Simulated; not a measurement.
## I(V) of Au(100) / 1 layer LiH / Pt(100)

Aim: the current through Au(100) / 1 layer LiH / Pt(100) against voltage, with the density solved under bias.

Main program and level: unnamed code; plane-wave DFT, PBE+D3(BJ), PAW files; relaxation of a short slab with its lowest layers held; PAW set soft_1, in the first sound run; inputs show where later runs differ.

### 1. Set-up

The cell holds 10 atoms: 4 Au, 1 H, 1 Li and 4 Pt. Cell: a = 2.884 Å, b = 2.884 Å, c = 31.394 Å, α = 90.0°, β = 90.0°, γ = 90.0°. It derives from LiH and Au and Pt. Vacuum lies along c.

### 2. Relaxation of a short slab

The distances at the junction aren't known in advance. A short slab of four layers a side finds them cheaply; its lowest layers are held. D3(BJ) dispersion is added in case the barrier binds weakly; it also acts between the metal's atoms, where it tends to overbind.

input.yaml reads:

```yaml
crystal:
  lattice:
    - [2.8837582304, 0.0, 0.0]
    - [0.0, 2.8837582304, 0.0]
    - [0.0, 0.0, 31.3939531656]
  atoms:
    - { symbol: Au, position: [0.5, 0.5, 0.1911196073] }
    - { symbol: Au, position: [0.0, 0.0, 0.2560724021] }
    - { symbol: Au, position: [0.5, 0.5, 0.321025197] }
    - { symbol: Au, position: [0.0, 0.0, 0.3859779919] }
    - { symbol: H, position: [0.0, 0.0, 0.4783524687] }
    - { symbol: Li, position: [0.5, 0.5, 0.4783524687] }
    - { symbol: Pt, position: [0.0, 0.0, 0.5400384143] }
    - { symbol: Pt, position: [0.5, 0.5, 0.5977991392] }
    - { symbol: Pt, position: [0.0, 0.0, 0.6555598642] }
    - { symbol: Pt, position: [0.5, 0.5, 0.7133205891] }
kpoints:
  mp_grid: { grid: [9, 9, 1] }
hamiltonian:
  xc: pbe
  dispersion: d3bj
  pseudopotentials: { kind: paw, paw: { folder: soft_1 } }
scf:
  occupations: { method: fermi_dirac, width: 0.1 }
relax:
  f_tol: 0.03
  max_steps: 80
  constraints: [{ sites: [0, 1] }]
output:
  write_potential: true
  write_density: true
  volumetric_format: npy
```

On the command line:

```bash
$ dft run input.yaml --threads 4 --pin off --max-ram 15360MiB --backend cpu --events-out ev --progress --plain --runs-dir out
```

Numbers of over 12 decimals in the logs are rounded to 6 here.

The log of the run:

```text
Engine: dft, aarch64-unknown-linux-gnu
Pseudopotentials: kind: paw
Pseudopotential: Au, paw, valence charge 19, recommended cutoff 420 eV (normal), soft_1/Au.paw
Pseudopotential: H, paw, valence charge 1, recommended cutoff 420 eV (normal), soft_1/H.paw
Pseudopotential: Li, paw, valence charge 3, recommended cutoff 420 eV (normal), soft_1/Li.paw
Pseudopotential: Pt, paw, valence charge 18, recommended cutoff 420 eV (normal), soft_1/Pt.paw
Functional definition: PBE
  parameter kappa = 0.804
  parameter beta = 0.066725
  exchange = pbe_x(kappa = kappa, mu = beta*pi^2/3)
  correlation = pbe_c(beta = beta)
Crystal: 10 atoms, lattice volume = 261.074 Å³
Basis set: ecut = 420 eV, 5085 PW (Γ), exchange–correlation on 40×40×432 points (8 copies of the dense FFT grid, shifted against one another)
Bands: 92, of which v1, the nominal top of the filled ones, is band 76 counted from 1 (75 counted from 0)
Symmetry: 8 space group operations
Space group: P4mm (ITA 99), of the structure as read, at distance tolerance 6.4e-5 Å
k-points: 15 of 81
Non-local potential: Au, projectors of the file, l = 0: 3, l = 1: 2, l = 2: 2, l = 3: 1
Non-local potential: H, projectors of the file, l = 0: 2, l = 1: 1
Non-local potential: Li, projectors of the file, l = 0: 3, l = 1: 2, l = 2: 1
Non-local potential: Pt, projectors of the file, l = 0: 3, l = 1: 2, l = 2: 2, l = 3: 1
PAW form: soft (Blöchl's): semilocal exchange-correlation on the pseudo side does not see the compensation charge
PAW one-centre angular grid: Au, 590 points (default); XC on 64 Gauss nodes
PAW one-centre angular grid: H, 110 points (default); XC on 64 Gauss nodes
PAW one-centre angular grid: Li, 110 points (default); XC on 96 Gauss nodes
PAW one-centre angular grid: Pt, 590 points (default); XC on 64 Gauss nodes
Initial density: superposition of atomic densities (neutral atoms: chi_scale 0, normalization atom)
Initial wavefunctions: pseudopotential atomic-orbital guess
Functional: x = pbe(κ = 0.804, μ = 0.219515), c = pbe(β = 0.066725)
SCF iter   1: F=—  HF=-102932.401506 eV  |F-HF|=—  |Δ(HF+E_count)|=         —  Δρ=6.28e-2  dr2=4.09e1  ethr=3.10e-3  ⟨swp⟩=7.1  Hψ=5614  notcnv=0  defer=34
preconditioner: auto → LDOS  [metal: Δε(μ)=0.008 eV  Ē_g=7.758 eV  σ=0.100 eV  W_gap=0.02  n_scr=76 (ndim 8)  ℏωp=21.3 eV  f_vac=0.382  D(μ)=7.54/eV (n_scr^D=50)  β→1.0]
SCF iter   2: F=—  HF=-102930.472225 eV  |F-HF|=—  |Δ(HF+E_count)|=    1.93e0  Δρ=5.20e-2  dr2=1.26e1  ethr=3.10e-3  ⟨swp⟩=3.3  Hψ=3189  notcnv=0  defer=79
SCF iter   3: F=—  HF=-102928.447329 eV  |F-HF|=—  |Δ(HF+E_count)|=    2.02e0  Δρ=1.36e-2  dr2=1.13e0  ethr=3.10e-3  ⟨swp⟩=2.3  Hψ=2679  notcnv=0  defer=90
SCF iter   4: F=—  HF=-102928.298019 eV  |F-HF|=—  |Δ(HF+E_count)|=   1.49e-1  Δρ=3.73e-3  dr2=1.93e-1  ethr=7.47e-4  ⟨swp⟩=2.2  Hψ=2267  notcnv=0  defer=83
SCF iter   5: F=—  HF=-102928.285732 eV  |F-HF|=—  |Δ(HF+E_count)|=   1.23e-2  Δρ=2.20e-3  dr2=3.79e-2  ethr=1.27e-4  ⟨swp⟩=2.0  Hψ=1867  notcnv=0  defer=83
SCF iter   6: F=—  HF=-102928.283476 eV  |F-HF|=—  |Δ(HF+E_count)|=   2.26e-3  Δρ=6.69e-4  dr2=4.80e-3  ethr=2.50e-5  ⟨swp⟩=1.9  Hψ=1931  notcnv=0  defer=83
SCF iter   7: F=—  HF=-102928.283276 eV  |F-HF|=—  |Δ(HF+E_count)|=   2.01e-4  Δρ=2.67e-4  dr2=5.09e-4  ethr=3.16e-6  ⟨swp⟩=1.9  Hψ=1595  notcnv=0  defer=83
SCF iter   8: F=—  HF=-102928.283244 eV  |F-HF|=—  |Δ(HF+E_count)|=   3.16e-5  Δρ=1.13e-4  dr2=4.17e-5  ethr=3.35e-7  ⟨swp⟩=2.0  Hψ=1751  notcnv=0  defer=83
SCF iter   9: F=-102928.283245 eV  HF=-102928.283252 eV  |F-HF|=7.06e-6  |Δ(HF+E_count)|=   7.74e-6  Δρ=4.07e-5  dr2=9.69e-6  ethr=1.48e-8  ⟨swp⟩=12.5  Hψ=12892  notcnv=0
SCF 1 converged in 9 iterations: F = -102928.283245 eV  dr2 = 9.69e-6
  Residual-converged pass: ⟨swp⟩=1.0  Hψ=1440  notcnv=0  max |occ|·‖R‖ = 7.0e-9 eV (tolerance 1.0e-8 eV)  dr2=9.69e-6  dr2_onsite=1.78e-7  max |Δocc| = 5.4e-11
  greatest PAW one-centre occupation: 1.000 electrons in one spin orbital (limit 2), on the Au atom at site 3 (counted from 0), in its partial waves of l = 0
relax step   1: F+E_penalty+E_count = -102928.28324456 eV  Δ(F+E_penalty+E_count) = +0.000e0 eV  max|allowed force component| = 2.469e0 eV/Å  Δτ_max = 0.0000 Å  (9 SCF iters, dr2 threshold 2.25e-5 eV, accepted)
Initial density: handed on by an earlier stage of this run
Initial wavefunctions: those handed on with the density
iter 1 solved again at ethr=1.15e-4 eV; its pass at ethr=3.10e-3 eV (dr2=1.75e-1 eV) is discarded
SCF iter   1: F=—  HF=-102928.780385 eV  |F-HF|=—  |Δ(HF+E_count)|=         —  Δρ=1.01e-2  dr2=1.32e-1  ethr=1.15e-4  ⟨swp⟩=1.9  Hψ=5093  notcnv=0  defer=83
preconditioner: auto → LDOS  [metal: Δε(μ)=0.062 eV  Ē_g=8.302 eV  σ=0.100 eV  W_gap=0.15  n_scr=76 (ndim 8)  ℏωp=21.3 eV  f_vac=0.379  D(μ)=7.29/eV (n_scr^D=42)  β→1.0]
SCF iter   2: F=—  HF=-102928.777393 eV  |F-HF|=—  |Δ(HF+E_count)|=   2.99e-3  Δρ=3.20e-3  dr2=5.60e-2  ethr=8.72e-5  ⟨swp⟩=2.3  Hψ=2549  notcnv=0  defer=83
SCF iter   3: F=—  HF=-102928.766459 eV  |F-HF|=—  |Δ(HF+E_count)|=   1.09e-2  Δρ=1.47e-3  dr2=1.47e-2  ethr=3.68e-5  ⟨swp⟩=2.6  Hψ=2437  notcnv=0  defer=83
SCF iter   4: F=—  HF=-102928.763835 eV  |F-HF|=—  |Δ(HF+E_count)|=   2.62e-3  Δρ=5.24e-4  dr2=1.21e-3  ethr=9.70e-6  ⟨swp⟩=2.1  Hψ=1992  notcnv=0  defer=83
SCF iter   5: F=—  HF=-102928.763656 eV  |F-HF|=—  |Δ(HF+E_count)|=   1.80e-4  Δρ=1.43e-4  dr2=1.87e-4  ethr=7.96e-7  ⟨swp⟩=2.1  Hψ=2020  notcnv=0  defer=83
SCF iter   6: F=-102928.763611 eV  HF=-102928.763646 eV  |F-HF|=3.44e-5  |Δ(HF+E_count)|=   1.00e-5  Δρ=6.03e-5  dr2=3.85e-5  ethr=6.58e-8  ⟨swp⟩=11.1  Hψ=12497  notcnv=0
SCF 2 converged in 6 iterations: F = -102928.763611 eV  dr2 = 3.85e-5
relax step   2: F+E_penalty+E_count = -102928.76361114 eV  Δ(F+E_penalty+E_count) = -4.804e-1 eV  max|allowed force component| = 4.482e-1 eV/Å  Δτ_max = 0.1958 Å  (6 SCF iters, dr2 threshold 1.00e-4 eV, accepted)
SCF iter   1: F=—  HF=-102928.976173 eV  |F-HF|=—  |Δ(HF+E_count)|=         —  Δρ=1.07e-2  dr2=4.85e-1  ethr=1.49e-3  ⟨swp⟩=5.3  Hψ=3668  notcnv=0  defer=69
preconditioner: auto → LDOS  [metal: Δε(μ)=0.051 eV  Ē_g=8.275 eV  σ=0.100 eV  W_gap=0.13  n_scr=76 (ndim 8)  ℏωp=21.3 eV  f_vac=0.381  D(μ)=7.47/eV (n_scr^D=50)  β→1.0]
SCF iter   2: F=—  HF=-102928.938966 eV  |F-HF|=—  |Δ(HF+E_count)|=   3.72e-2  Δρ=4.50e-3  dr2=1.43e-1  ethr=3.19e-4  ⟨swp⟩=2.0  Hψ=2394  notcnv=0  defer=81
SCF iter   3: F=—  HF=-102928.918254 eV  |F-HF|=—  |Δ(HF+E_count)|=   2.07e-2  Δρ=1.64e-3  dr2=2.47e-2  ethr=9.43e-5  ⟨swp⟩=2.0  Hψ=2142  notcnv=0  defer=81
SCF iter   4: F=—  HF=-102928.914844 eV  |F-HF|=—  |Δ(HF+E_count)|=   3.41e-3  Δρ=5.51e-4  dr2=2.29e-3  ethr=1.63e-5  ⟨swp⟩=2.1  Hψ=1977  notcnv=0  defer=81
SCF iter   5: F=—  HF=-102928.914580 eV  |F-HF|=—  |Δ(HF+E_count)|=   2.64e-4  Δρ=2.06e-4  dr2=3.80e-4  ethr=1.51e-6  ⟨swp⟩=2.0  Hψ=1973  notcnv=0  defer=81
SCF iter   6: F=—  HF=-102928.914566 eV  |F-HF|=—  |Δ(HF+E_count)|=   1.39e-5  Δρ=1.09e-4  dr2=1.04e-4  ethr=2.50e-7  ⟨swp⟩=2.1  Hψ=1930  notcnv=0  defer=81
SCF iter   7: F=—  HF=-102928.914565 eV  |F-HF|=—  |Δ(HF+E_count)|=   1.50e-6  Δρ=5.55e-5  dr2=3.20e-5  ethr=6.81e-8  ⟨swp⟩=1.5  Hψ=1354  notcnv=0  defer=81
SCF iter   8: F=-102928.914561 eV  HF=-102928.914565 eV  |F-HF|=4.55e-6  |Δ(HF+E_count)|=   3.80e-7  Δρ=2.06e-5  dr2=5.33e-6  ethr=8.26e-9  ⟨swp⟩=11.2  Hψ=10857  notcnv=0
SCF 3 converged in 8 iterations: F = -102928.914561 eV  dr2 = 5.33e-6
relax step   3: F+E_penalty+E_count = -102928.91456082 eV  Δ(F+E_penalty+E_count) = -1.509e-1 eV  max|allowed force component| = 4.581e-1 eV/Å  Δτ_max = 0.1950 Å  (8 SCF iters, dr2 threshold 1.26e-5 eV, accepted)
[... from here on, the SCF cycles and remarks between the steps are left out ...]
relax step   4: F+E_penalty+E_count = -102929.00803905 eV  Δ(F+E_penalty+E_count) = -9.348e-2 eV  max|allowed force component| = 1.284e-1 eV/Å  Δτ_max = 0.1947 Å  (8 SCF iters, dr2 threshold 1.31e-5 eV, accepted)
relax step   5: F+E_penalty+E_count = -102929.09073917 eV  Δ(F+E_penalty+E_count) = -8.270e-2 eV  max|allowed force component| = 1.605e-1 eV/Å  Δτ_max = 0.1953 Å  (9 SCF iters, dr2 threshold 1.29e-6 eV, accepted)
relax step   6: F+E_penalty+E_count = -102929.15948694 eV  Δ(F+E_penalty+E_count) = -6.875e-2 eV  max|allowed force component| = 7.004e-2 eV/Å  Δτ_max = 0.1922 Å  (9 SCF iters, dr2 threshold 2.02e-6 eV, accepted)
relax step   7: F+E_penalty+E_count = -102929.20719264 eV  Δ(F+E_penalty+E_count) = -4.771e-2 eV  max|allowed force component| = 7.210e-2 eV/Å  Δτ_max = 0.1939 Å  (10 SCF iters, dr2 threshold 9.34e-7 eV, accepted)
relax step   8: F+E_penalty+E_count = -102929.22501919 eV  Δ(F+E_penalty+E_count) = -1.783e-2 eV  max|allowed force component| = 6.796e-2 eV/Å  Δτ_max = 0.1941 Å  (9 SCF iters, dr2 threshold 9.90e-7 eV, accepted)
relax step   9: F+E_penalty+E_count = -102929.22525273 eV  Δ(F+E_penalty+E_count) = -2.335e-4 eV  max|allowed force component| = 5.312e-2 eV/Å  Δτ_max = 0.0115 Å  (5 SCF iters, dr2 threshold 4.10e-6 eV, accepted)
relax step  10: F+E_penalty+E_count = -102929.22549322 eV  Δ(F+E_penalty+E_count) = -2.405e-4 eV  max|allowed force component| = 1.456e-3 eV/Å  Δτ_max = 0.0055 Å  (4 SCF iters, dr2 threshold 1.72e-6 eV, accepted)
iter 1 solved again at ethr=4.68e-10 eV; its pass at ethr=3.10e-3 eV (dr2=7.12e-7 eV) is discarded
SCF iter   1: F=—  HF=-102929.225511 eV  |F-HF|=—  |Δ(HF+E_count)|=         —  Δρ=1.15e-5  dr2=7.13e-7  ethr=4.68e-10  ⟨swp⟩=1.1  Hψ=3301  notcnv=0  defer=90
preconditioner: auto → LDOS  [metal: Δε(μ)=0.057 eV  Ē_g=8.585 eV  σ=0.100 eV  W_gap=0.14  n_scr=76 (ndim 8)  ℏωp=21.3 eV  f_vac=0.409  D(μ)=7.88/eV (n_scr^D=58)  β→1.0]
SCF iter   2: F=—  HF=-102929.225494 eV  |F-HF|=—  |Δ(HF+E_count)|=   1.76e-5  Δρ=1.10e-5  dr2=7.24e-7  ethr=4.68e-10  ⟨swp⟩=2.0  Hψ=2335  notcnv=0  defer=90
SCF iter   3: F=-102929.225494 eV  HF=-102929.225494 eV  |F-HF|=4.21e-8  |Δ(HF+E_count)|=   1.35e-7  Δρ=2.61e-6  dr2=5.97e-8  ethr=6.58e-11  ⟨swp⟩=9.0  Hψ=10579  notcnv=0
SCF 11 converged in 3 iterations: F = -102929.225494 eV  dr2 = 5.97e-8
relax step  11: F+E_penalty+E_count = -102929.22549370 eV  Δ(F+E_penalty+E_count) = -4.782e-7 eV  max|allowed force component| = 1.415e-3 eV/Å  Δτ_max = 0.0000 Å  (3 SCF iters, accepted)
NSCF: frozen V_eff on 15 k-points
the band table was solved once a step of the walk had ended and its energy, with any forces and stress, was formed, with the checks that follow a solve (7305 applications of the Hamiltonian). They found nothing against the state; the energy, forces and stress were not computed again (output.eigenvalues in the input reference)
WARN: The output density's exchange-correlation potential varies sharply where the density is thin. Do not read a vacuum level from v_tot or v_xc, or from such a field of the output density. On a cell that repeats whose density bears no net charge and no dipole along the vacuum's axis use v_es (v_loc + v_h of the components); under efield.dipole_correction with no amplitude use v_es + v_field, which holds any externa [...]
SCF converged after 3 iterations
Free energy (F): -102929.225494 eV
Harris-Foulkes:  -102929.225494 eV  (|F-HF|=4.21e-8)
Internal energy: -102928.978820 eV  (E = F + TS)
E sigma→0 (E₀):  -102929.102157 eV
Entropy (-TS):   -0.246674 eV (-24.667 meV/atom)
Fermi energy:    8.449328 eV
--- Per-component energies (eV) ---
  E_band       = -3371.046688
  E_kinetic    = 4727.693730
  E_local      = -252738.594656  (includes V_loc(G=0)·N_el)
  E_nonlocal   = 1188.175127
  E_hartree    = 124238.480154
  E_xc         = -1806.344123
  E_vxc        = -2151.515742  (∫ρ·V_xc dr)
  E_paw        = -76886.750073  (= ΣΔE_a)
  E_vpaw       = -2873.830263  (= ΣTr[D̂ρ^β])
  E_aug_tail   = 0.010524  (compensation charges beyond the density's cutoff)
  E_ewald      = 98353.476429
  E_disp       = -5.125931  (pairwise vdW)
  E_smearing   = -0.246674  (= −TS)
  E_closure    = -0.000000  (closes the sum)
  Σ components = -102929.225494   (vs F -102929.225494, Δ=0.00e0)
--- Forces (eV/Å), atoms counted from 1 ---
  atom   1  Au     0.00000000     0.00000000    -0.13948447
  atom   2  Au    -0.00000000     0.00000000     0.13667397
  atom   3  Au     0.00000000     0.00000000     0.00109819
  atom   4  Au    -0.00000000     0.00000000    -0.00034148
  atom   5  H      0.00000000     0.00000000     0.00141456
  atom   6  Li     0.00000000     0.00000000     0.00024176
  atom   7  Pt    -0.00000000     0.00000000    -0.00069332
  atom   8  Pt     0.00000000     0.00000000     0.00047856
  atom   9  Pt     0.00000000     0.00000000     0.00020957
  atom  10  Pt     0.00000000     0.00000000     0.00039257
  max |Σ_I F_I| component: 1.01e-5 eV/Å
--- Band table (eV; the first three rows and the last of 15) ---
  k-point 0: bands = [... 72 lower, 7.2214, 7.2214, 7.2288, 7.2462, 7.9076, 8.4303, 8.5104, 8.5127, ... 12 higher]
  k-point 1: bands = [... 72 lower, 6.9044, 7.1790, 7.5815, 7.5913, 7.6448, 8.1544, 8.3252, 8.6330, ... 12 higher]
  k-point 2: bands = [... 72 lower, 6.8758, 7.3167, 7.3230, 7.5236, 7.7461, 8.3647, 8.6548, 8.9547, ... 12 higher]
  k-point 14: bands = [... 72 lower, 8.8285, 8.9832, 9.7481, 10.2648, 10.5420, 11.3587, 11.4631, 12.6377, ... 12 higher]
--- Relaxed structure (11 steps of the walk, 11 accepted, 0 SCFs on fresh bases) ---
  F+E_penalty+E_count = -102929.22549370 eV   max|allowed force component| = 1.415e-3 eV/Å
  atoms:
    - { symbol: Au, position: [0.5, 0.5, 0.1911196073] }
    - { symbol: Au, position: [0.0, 0.0, 0.2560724021] }
    - { symbol: Au, position: [0.5, 0.5, 0.322212] }
    - { symbol: Au, position: [0, 0.0, 0.389095] }
    - { symbol: H, position: [0, 0.0, 0.451480] }
    - { symbol: Li, position: [0.5, 0.5, 0.449726] }
    - { symbol: Pt, position: [0, 0.0, 0.504777] }
    - { symbol: Pt, position: [0.5, 0.5, 0.566474] }
    - { symbol: Pt, position: [0, 0.0, 0.625649] }
    - { symbol: Pt, position: [0.5, 0.5, 0.683545] }
```

Run time: 1.7 min. Hardware: 4 threads of Arm Neoverse V1, shared host; peak memory 0.94 GiB; 6.7 min of CPU time.

Relaxation path:

```
step  energy less that of the first step (eV)  largest force component (eV/Å)
   1                                   0.0000                          2.4694
   2                                  -0.4804                          0.4482
   3                                  -0.6313                          0.4581
   4                                  -0.7248                          0.1284
   5                                  -0.8075                          0.1605
   6                                  -0.8762                          0.0700
   7                                  -0.9239                          0.0721
   8                                  -0.9418                          0.0680
   9                                  -0.9420                          0.0531
  10                                  -0.9422                          0.0015
  11                                  -0.9422                          0.0014
```

The run keeps the 8 symmetry operations that it works with, so distortions that break them were not tested.

The atoms that moved most (Å):

```csv
atom,dx,dy,dz,length
Pt7,0.000,0.000,-1.107,1.107
Pt8,0.000,0.000,-0.983,0.983
Pt9,0.000,0.000,-0.939,0.939
Pt10,0.000,0.000,-0.935,0.935
Li6,0.000,0.000,-0.899,0.899
H5,0.000,0.000,-0.844,0.844
Au4,0.000,0.000,0.098,0.098
Au3,0.000,0.000,0.037,0.037
```

The relaxed structure:

```cif
data_structure
_symmetry_space_group_name_H-M 'P 1'
_symmetry_Int_Tables_number 1
_cell_length_a 2.8838
_cell_length_b 2.8838
_cell_length_c 31.3940
_cell_angle_alpha 90.000
_cell_angle_beta 90.000
_cell_angle_gamma 90.000
_cell_volume 261.07
loop_
_atom_site_label
_atom_site_type_symbol
_atom_site_fract_x
_atom_site_fract_y
_atom_site_fract_z
_atom_site_occupancy
Au1 Au 0.50000 0.50000 0.19112 1
Au2 Au 0.00000 0.00000 0.25607 1
Au3 Au 0.50000 0.50000 0.32221 1
Au4 Au 0.00000 0.00000 0.38909 1
H5 H 0.00000 0.00000 0.45148 1
Li6 Li 0.50000 0.50000 0.44973 1
Pt7 Pt 0.00000 0.00000 0.50478 1
Pt8 Pt 0.50000 0.50000 0.56647 1
Pt9 Pt 0.00000 0.00000 0.62565 1
Pt10 Pt 0.50000 0.50000 0.68354 1
```

This step gave:

```yaml
free_energy: -102929.2255 eV
energy_at_zero_smearing: -102929.1022 eV
fermi_energy: 8.449 eV
```

One spacing between layers goes from 2.90 Å at the start to 1.90 Å. The largest force component on a free atom ends at 0.0014 eV/Å, under the tolerance of 0.03, after 11 steps.

(Part 1 of 2 ends here.)

[Logs are printed without paths, hosts, clocks, repeated set-up lines and the standing remarks that a program may print on its own settings, such as how far it seeks lower states.]

[Hosts, paths, dates, database ids (printed as entryN), source tags and the programs' standing remarks are cut or masked in the printed files.]
